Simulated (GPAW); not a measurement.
# 1T-SiTe2 monolayer: work function by functional and basis

How far do functional and basis move the work function of 1T-SiTe2 monolayer?

Method: GPAW, PAW setups; layer in a repeated cell with vacuum, relaxation of atoms and in-plane cell, in the first sound run; inputs show where later runs differ, in GPAW 26.7.0.

## 1. The starting structure

The cell holds 3 atoms: 2 Te and 1 Si. Its edges and angles: a = 3.423 Å, b = 3.423 Å, c = 20.721 Å, α = 90.0°, β = 90.0°, γ = 120.0°. Vacuum lies along c.

## 2. Relaxation

The atoms are relaxed first, since the surface dipole, and with it the work function, follows the positions of the outer layers.

The input, run.py:

```python
import json
import numpy as np
from ase import Atoms
from ase.filters import FrechetCellFilter
from ase.optimize import BFGS
from gpaw import GPAW, PW

slab = Atoms(
    ['Te', 'Si', 'Te'],
    positions=[
        [1.71130, 0.98802, 9.00000],
        [0.00000, 0.00000, 10.36032],
        [-0.00000, 1.97604, 11.72065]],
    cell=[[3.4226, 0.0, 0.0], [-1.7113, 2.96406, 0.0], [0.0, 0.0, 20.7206]],
    pbc=[True, True, True])

slab.calc = GPAW(mode=PW(600), xc='PBE', kpts={'size': (9, 9, 1), 'gamma': True},
                 occupations={'name': 'fermi-dirac', 'width': 0.05}, nbands='200%',
                 convergence={'density': 1e-05}, maxiter=200,
                 symmetry={'tolerance': 1e-3}, txt='slab.txt')
result = {}
# The in-plane cell is free; stress needs a cell that repeats along all three vectors
path = []
opt = BFGS(FrechetCellFilter(slab, mask=[1, 1, 0, 0, 0, 1]), maxstep=0.2)
opt.attach(lambda: path.append((slab.get_potential_energy(), slab.positions.tolist(), slab.get_forces().tolist())))
result['relaxed'] = bool(opt.run(fmax=0.02, steps=45))
result['path'] = path
result['cell'] = slab.cell.tolist()
print('in-plane lattice', slab.cell.cellpar().round(4)[[0, 1, 5]])
energy = slab.get_potential_energy()
fermi = slab.calc.get_fermi_level()
v = slab.calc.get_electrostatic_potential().mean((0, 1)) - fermi
n = slab.calc.get_pseudo_density().mean((0, 1))
L = slab.cell[2, 2]
z = np.arange(len(v)) * L / len(v)
low, high = slab.positions[:, 2].min(), slab.positions[:, 2].max()
below, above = np.interp([low - 6.8, high + 6.8], z, v)
slopes = [np.interp(x, z, np.gradient(v, z)) for x in (low - 6.8, high + 6.8)]
eps = np.array([[slab.calc.get_eigenvalues(k, s) for k in range(len(slab.calc.get_ibz_k_points()))]
                for s in range(slab.calc.get_number_of_spins())]) - fermi
top, bottom = eps[eps < 0].max(), eps[eps > 0].min()
dipole = slab.get_dipole_moment()[2]
print(f'energy {energy:.4f} eV, Fermi level {fermi:.4f} eV, dipole {dipole:.5f} e A')
print(f'potential 6.8 A off the faces, from the Fermi level: lower {below:.4f} eV, upper {above:.4f} eV')
print(f'slope of the potential there: lower {slopes[0]:.5f}, upper {slopes[1]:.5f} eV/A')
print(f'nearest levels on the mesh: {top:.4f} and {bottom:.4f} eV')
print('magnetic moment', round(slab.get_magnetic_moment(), 3))
result.update(energy=energy, fermi=fermi, dipole=dipole, below=below, above=above, slopes=slopes, edges=[top, bottom],
              z=z.tolist(), v=v.tolist(), n=n.tolist(), positions=slab.positions.tolist(),
              forces=slab.get_forces(apply_constraint=False).tolist(), moments=slab.get_magnetic_moments().tolist())
json.dump(result, open('result.json', 'w'))
```

The run is started by

```console
$ OMP_NUM_THREADS=1 OPENBLAS_NUM_THREADS=1 python run.py
```

Log:

```text
Step          Energy          fmax
BFGS:    0       -8.825203        6.377971
BFGS:    1      -10.454374        3.587328
BFGS:    2      -11.516921        1.211039
BFGS:    3      -11.659895        0.464079
BFGS:    4      -11.676795        0.177547
BFGS:    5      -11.678467        0.140980
BFGS:    6      -11.680456        0.147442
BFGS:    7      -11.682653        0.103004
BFGS:    8      -11.683653        0.034577
BFGS:    9      -11.683814        0.008773
in-plane lattice [  3.7925   3.7925 120.    ]
energy -11.6768 eV, Fermi level -1.2993 eV, dipole -0.00009 e A
potential 6.8 A off the faces, from the Fermi level: lower 4.7666 eV, upper 4.7652 eV
slope of the potential there: lower 0.00044, upper 0.00028 eV/A
nearest levels on the mesh: -0.0218 and 0.0289 eV
magnetic moment 0.0
```

Wall time 3.9 min (1 thread of Arm Neoverse V2, shared host); peak memory 0.35 GiB.

Numbers from this step:

```yaml
dipole_along_the_normal: -8.76e-5 e·Å
levels_nearest_the_fermi_level_on_the_mesh: -0.02179, 0.02892 eV from the Fermi level
```

Electrostatic potential energy of an electron (without an applied field's), less the Fermi level, planar mean against z:

z (Å), electrostatic potential energy of an electron (without an applied field's), less the Fermi level, planar mean (eV) and a bar from the least value:
```
      0.0        4.8 ##############################
      0.5        4.8 ##############################
      1.0        4.8 ##############################
      1.5        4.8 ##############################
      2.0        4.8 ##############################
      2.5        4.8 ##############################
      3.0        4.8 ##############################
      3.5        4.8 ##############################
      4.0        4.8 ##############################
      4.5        4.8 ##############################
      5.0        4.8 ##############################
      5.5        4.8 ##############################
      6.0        4.7 ##############################
      6.5        4.7 ##############################
      7.0        4.3 #############################
      7.5        2.9 ############################
      8.0       -2.2 #####################
      8.5      -14.4 ####
      9.0      -14.3 ####
      9.5       -4.6 #################
     10.0       -6.6 ###############
     10.5       -9.1 ###########
     11.0       -4.2 ##################
     11.5       -9.1 ###########
     12.0      -17.6 
     12.5       -7.0 ##############
     13.0        1.4 #########################
     13.5        3.9 #############################
     14.0        4.6 ##############################
     14.5        4.7 ##############################
     15.0        4.8 ##############################
     15.5        4.8 ##############################
     16.0        4.8 ##############################
     16.5        4.8 ##############################
     17.0        4.8 ##############################
     17.5        4.8 ##############################
     18.0        4.8 ##############################
     18.5        4.8 ##############################
     19.0        4.8 ##############################
     19.5        4.8 ##############################
     20.0        4.8 ##############################
     20.5        4.8 ##############################
```

The pseudo valence density, planar mean oscillates, so the rows of the table below give means over windows of 1.04 Å about each position, cut where the curve ends. Its maxima inside the range that stand out by 2 % of the span (Å: e/Å³): 8.3: 0.257, 9.3: 0.331, 11.4: 0.331, 12.4: 0.257. Its minima: 8.8: 0.109, 10.4: 0.176, 11.9: 0.109.

Pseudo valence density, planar mean against z; means over each step:

| z (Å) | pseudo valence density, planar mean (e/Å³) |
| --- | --- |
| 3.64 | 2.4e-6 |
| 4.68 | 4.4e-5 |
| 5.72 | 8.0e-4 |
| 6.76 | 0.0145 |
| 7.80 | 0.154 |
| 8.84 | 0.205 |
| 9.88 | 0.250 |
| 10.92 | 0.260 |
| 11.96 | 0.200 |
| 13.00 | 0.138 |
| 14.04 | 0.0117 |
| 15.08 | 6.5e-4 |
| 16.12 | 3.6e-5 |
| 17.16 | 2.0e-6 |

The relaxation lowered the energy of the cell by 2.86 eV (energies extrapolated to zero smearing; the optimiser's log prints free energies). The largest force left on a free atom is 0.0031 eV/Å.

## 3. The slab's potential

The work function is the vacuum plateau of the electrostatic potential less the Fermi level; a dipole layer lets the two faces have plateaus of their own.

This step: GPAW, PAW setups; slab in vacuum (GPAW 26.7.0).

The cell differs from the one that the last finished run ended in (c 20.721 → 21.246 Å).

run.py, as its differences from that of step 2:

```diff
@@ -3,4 +3,2 @@
 from ase import Atoms
-from ase.filters import FrechetCellFilter
-from ase.optimize import BFGS
 from gpaw import GPAW, PW
@@ -10,21 +8,14 @@
     positions=[
-        [1.71130, 0.98802, 9.00000],
-        [0.00000, 0.00000, 10.36032],
-        [-0.00000, 1.97604, 11.72065]],
-    cell=[[3.4226, 0.0, 0.0], [-1.7113, 2.96406, 0.0], [0.0, 0.0, 20.7206]],
-    pbc=[True, True, True])
+        [1.89626, 1.09480, 9.00000],
+        [0.00000, -0.00000, 10.62293],
+        [0.00000, 2.18961, 12.24586]],
+    cell=[[3.79251, -0.0, 0.0], [-1.89626, 3.28441, 0.0], [0.0, 0.0, 21.2459]],
+    pbc=[True, True, False])
 
-slab.calc = GPAW(mode=PW(600), xc='PBE', kpts={'size': (9, 9, 1), 'gamma': True},
+slab.calc = GPAW(mode=PW(400), xc='PBE', kpts={'size': (9, 9, 1), 'gamma': True},
                  occupations={'name': 'fermi-dirac', 'width': 0.05}, nbands='200%',
                  convergence={'density': 1e-05}, maxiter=200,
+                 poissonsolver={'dipolelayer': 'xy'},
                  symmetry={'tolerance': 1e-3}, txt='slab.txt')
 result = {}
-# The in-plane cell is free; stress needs a cell that repeats along all three vectors
-path = []
-opt = BFGS(FrechetCellFilter(slab, mask=[1, 1, 0, 0, 0, 1]), maxstep=0.2)
-opt.attach(lambda: path.append((slab.get_potential_energy(), slab.positions.tolist(), slab.get_forces().tolist())))
-result['relaxed'] = bool(opt.run(fmax=0.02, steps=45))
-result['path'] = path
-result['cell'] = slab.cell.tolist()
-print('in-plane lattice', slab.cell.cellpar().round(4)[[0, 1, 5]])
 energy = slab.get_potential_energy()
```

Log:

```text
energy -11.6546 eV, Fermi level -1.3839 eV, dipole -0.00104 e A
potential 6.8 A off the faces, from the Fermi level: lower 4.7620 eV, upper 4.7682 eV
slope of the potential there: lower 0.00008, upper -0.00008 eV/A
nearest levels on the mesh: -0.0215 and 0.0286 eV
magnetic moment 0.0
```

It took 14 s on 1 thread; peak memory 0.19 GiB.

Numbers from this step:

| Item | Value |
| --- | --- |
| dipole along the normal | -0.001045 e·Å |
| levels nearest the Fermi level on the mesh | -0.02154, 0.02858 eV from the Fermi level |
| upper work function | 4.768 eV |
| lower work function | 4.762 eV |

Table of electrostatic potential energy of an electron (without an applied field's), less the Fermi level, planar mean by z:

z (Å), electrostatic potential energy of an electron (without an applied field's), less the Fermi level, planar mean (eV) and a bar from the least value:
```
      0.0        4.8 ##############################
      0.5        4.8 ##############################
      1.0        4.8 ##############################
      1.5        4.8 ##############################
      2.0        4.8 ##############################
      2.5        4.8 ##############################
      3.0        4.8 ##############################
      3.5        4.8 ##############################
      4.0        4.8 ##############################
      4.5        4.8 ##############################
      5.0        4.8 ##############################
      5.5        4.8 ##############################
      6.0        4.7 ##############################
      6.5        4.7 ##############################
      7.0        4.5 ##############################
      7.5        3.9 #############################
      8.0        1.2 #########################
      8.5       -7.5 ##############
      9.0      -17.7 
      9.5       -8.7 ############
     10.0       -4.2 ##################
     10.5       -9.2 ###########
     11.0       -6.4 ###############
     11.5       -4.8 #################
     12.0      -14.6 ####
     12.5      -14.0 #####
     13.0       -1.9 #####################
     13.5        3.0 ############################
     14.0        4.3 #############################
     14.5        4.7 ##############################
     15.0        4.7 ##############################
     15.5        4.8 ##############################
     16.0        4.8 ##############################
     16.5        4.8 ##############################
     17.0        4.8 ##############################
     17.5        4.8 ##############################
     18.0        4.8 ##############################
     18.5        4.8 ##############################
     19.0        4.8 ##############################
     19.5        4.8 ##############################
     20.0        4.8 ##############################
     20.5        4.8 ##############################
     21.0        4.8 ##############################
```

The pseudo valence density, planar mean oscillates, so the rows of the table below give means over windows of 1.08 Å about each position, cut where the curve ends. Its maxima inside the range that stand out by 2 % of the span (Å: e/Å³): 8.5: 0.260, 9.5: 0.329, 11.7: 0.329, 12.8: 0.261. Its minima: 8.9: 0.112, 10.6: 0.177, 12.4: 0.112.

Pseudo valence density, planar mean against z; means over each step:

| z (Å) | pseudo valence density, planar mean (e/Å³) |
| --- | --- |
| 3.78 | 1.8e-6 |
| 4.86 | 3.6e-5 |
| 5.94 | 7.4e-4 |
| 7.02 | 0.0149 |
| 8.10 | 0.159 |
| 9.18 | 0.215 |
| 10.26 | 0.236 |
| 11.34 | 0.275 |
| 12.42 | 0.192 |
| 13.50 | 0.0912 |
| 14.58 | 0.00571 |
| 15.66 | 2.8e-4 |
| 16.74 | 1.4e-5 |

The potential is flat to 8.3e-5 eV/Å where it is read, so the vacuum is wide enough.

## 4. Self-consistent run: xc = "revPBE"

The same geometry under revPBE, to see how far the functional moves the levels against the vacuum.

run.py, as its differences from that of step 3:

```diff
@@ -14,3 +14,3 @@
 
-slab.calc = GPAW(mode=PW(400), xc='PBE', kpts={'size': (9, 9, 1), 'gamma': True},
+slab.calc = GPAW(mode=PW(400), xc='revPBE', kpts={'size': (9, 9, 1), 'gamma': True},
                  occupations={'name': 'fermi-dirac', 'width': 0.05}, nbands='200%',
```

Log:

```text
energy -10.8315 eV, Fermi level -1.2851 eV, dipole -0.00104 e A
potential 6.8 A off the faces, from the Fermi level: lower 4.6534 eV, upper 4.6596 eV
slope of the potential there: lower 0.00008, upper -0.00008 eV/A
nearest levels on the mesh: -0.0321 and 0.0448 eV
magnetic moment 0.0
```

Elapsed: 14 s, on 1 thread; peak memory 0.19 GiB.

Numbers from this step:

```yaml
dipole_along_the_normal: -0.001042 e·Å
levels_nearest_the_fermi_level_on_the_mesh: -0.03215, 0.04480 eV from the Fermi level
upper_work_function: 4.660 eV
lower_work_function: 4.653 eV
```

Electrostatic potential energy of an electron (without an applied field's), less the Fermi level, planar mean against z:

| z (Å) | electrostatic potential energy of an electron (without an applied field's), less the Fermi level, planar mean (eV) |
| --- | --- |
| 0.0 | 4.66 |
| 0.5 | 4.65 |
| 1.0 | 4.65 |
| 1.5 | 4.65 |
| 2.0 | 4.65 |
| 2.5 | 4.65 |
| 3.0 | 4.65 |
| 3.5 | 4.65 |
| 4.0 | 4.65 |
| 4.5 | 4.65 |
| 5.0 | 4.65 |
| 5.5 | 4.65 |
| 6.0 | 4.64 |
| 6.5 | 4.60 |
| 7.0 | 4.43 |
| 7.5 | 3.77 |
| 8.0 | 1.14 |
| 8.5 | -7.53 |
| 9.0 | -17.7 |
| 9.5 | -8.79 |
| 10.0 | -4.31 |
| 10.5 | -9.30 |
| 11.0 | -6.46 |
| 11.5 | -4.89 |
| 12.0 | -14.7 |
| 12.5 | -14.1 |
| 13.0 | -2.00 |
| 13.5 | 2.90 |
| 14.0 | 4.22 |
| 14.5 | 4.55 |
| 15.0 | 4.63 |
| 15.5 | 4.65 |
| 16.0 | 4.66 |
| 16.5 | 4.66 |
| 17.0 | 4.66 |
| 17.5 | 4.66 |
| 18.0 | 4.66 |
| 18.5 | 4.66 |
| 19.0 | 4.66 |
| 19.5 | 4.66 |
| 20.0 | 4.66 |
| 20.5 | 4.66 |
| 21.0 | 4.66 |

The pseudo valence density, planar mean oscillates, so the rows of the table below give means over windows of 1.08 Å about each position, cut where the curve ends. Its maxima inside the range that stand out by 2 % of the span (Å: e/Å³): 8.5: 0.260, 9.5: 0.329, 11.7: 0.329, 12.8: 0.260. Its minima: 8.9: 0.112, 10.6: 0.176, 12.4: 0.112.

Pseudo valence density, planar mean against z; means over each step:

z (Å), pseudo valence density, planar mean (e/Å³) and a bar:
```
     3.78      0.000 
     4.86      0.000 
     5.94      0.001 
     7.02      0.015 ##
     8.10      0.159 #################
     9.18      0.215 #######################
    10.26      0.236 ##########################
    11.34      0.275 ##############################
    12.42      0.192 #####################
    13.50      0.091 ##########
    14.58      0.006 #
    15.66      0.000 
    16.74      0.000
```

Force by atom:

| atom | x (eV/Å) | y (eV/Å) | z (eV/Å) | size |
| --- | --- | --- | --- | --- |
| Te1 | 0.0000 | 0.0000 | -0.0656 | 0.0656 |
| Si2 | 0.0000 | 0.0000 | 0.0000 | 0.0000 |
| Te3 | 0.0000 | 0.0000 | 0.0656 | 0.0656 |

The upper face's work function is 4.660 eV, against 4.768 eV in the first plane-wave PBE run at this geometry.

## 5. OptPBE vdW: xc = "optPBE-vdW"

The same geometry under optPBE-vdW, to see how far the functional moves the levels against the vacuum (the van der Waals functionals take revPBE setups).

run.py, as its differences from that of step 4:

```diff
@@ -14,3 +14,3 @@
 
-slab.calc = GPAW(mode=PW(400), xc='revPBE', kpts={'size': (9, 9, 1), 'gamma': True},
+slab.calc = GPAW(mode=PW(400), xc='optPBE-vdW', kpts={'size': (9, 9, 1), 'gamma': True},
                  occupations={'name': 'fermi-dirac', 'width': 0.05}, nbands='200%',
```

Log:

```text
energy -46.9900 eV, Fermi level -1.5216 eV, dipole -0.00104 e A
potential 6.8 A off the faces, from the Fermi level: lower 4.9560 eV, upper 4.9623 eV
slope of the potential there: lower 0.00008, upper -0.00008 eV/A
nearest levels on the mesh: -0.0395 and 0.0596 eV
magnetic moment 0.0
```

Wall time 22 s (1 thread); peak memory 0.35 GiB.

Numbers from this step:

| Quantity | Value |
| --- | --- |
| levels nearest the Fermi level on the mesh | -0.03952, 0.05964 eV from the Fermi level |
| upper work function | 4.962 eV |
| lower work function | 4.956 eV |

The upper face's work function is 4.962 eV, against 4.768 eV in the first plane-wave PBE run at this geometry.

## 6. Self-consistent run: xc = "LDA"

The same geometry under LDA, to see how far the functional moves the levels against the vacuum.

run.py, as its differences from that of step 5:

```diff
@@ -14,3 +14,3 @@
 
-slab.calc = GPAW(mode=PW(400), xc='optPBE-vdW', kpts={'size': (9, 9, 1), 'gamma': True},
+slab.calc = GPAW(mode=PW(400), xc='LDA', kpts={'size': (9, 9, 1), 'gamma': True},
                  occupations={'name': 'fermi-dirac', 'width': 0.05}, nbands='200%',
```

Log:

```text
energy -13.4300 eV, Fermi level -1.6715 eV, dipole -0.00106 e A
potential 6.8 A off the faces, from the Fermi level: lower 5.0462 eV, upper 5.0525 eV
slope of the potential there: lower 0.00008, upper -0.00008 eV/A
nearest levels on the mesh: -0.0095 and 0.0110 eV
magnetic moment 0.0
```

The job ended after 13 s (1 thread; peak memory 0.18 GiB).

This step gave:

| Quantity | Value |
| --- | --- |
| dipole along the normal | -0.001057 e·Å |
| levels nearest the Fermi level on the mesh | -0.009455, 0.01097 eV from the Fermi level |
| upper work function | 5.052 eV |
| lower work function | 5.046 eV |

The upper face's work function is 5.052 eV, against 4.768 eV in the first plane-wave PBE run at this geometry.

[end of part 1 of 2]

[Logs are printed without paths, hosts, clocks, repeated set-up lines and the standing remarks that a program may print on its own settings, such as how far it seeks lower states.]

[Hosts, paths, dates, database ids (printed as entryN), source tags and the programs' standing remarks are cut or masked in the printed files.]
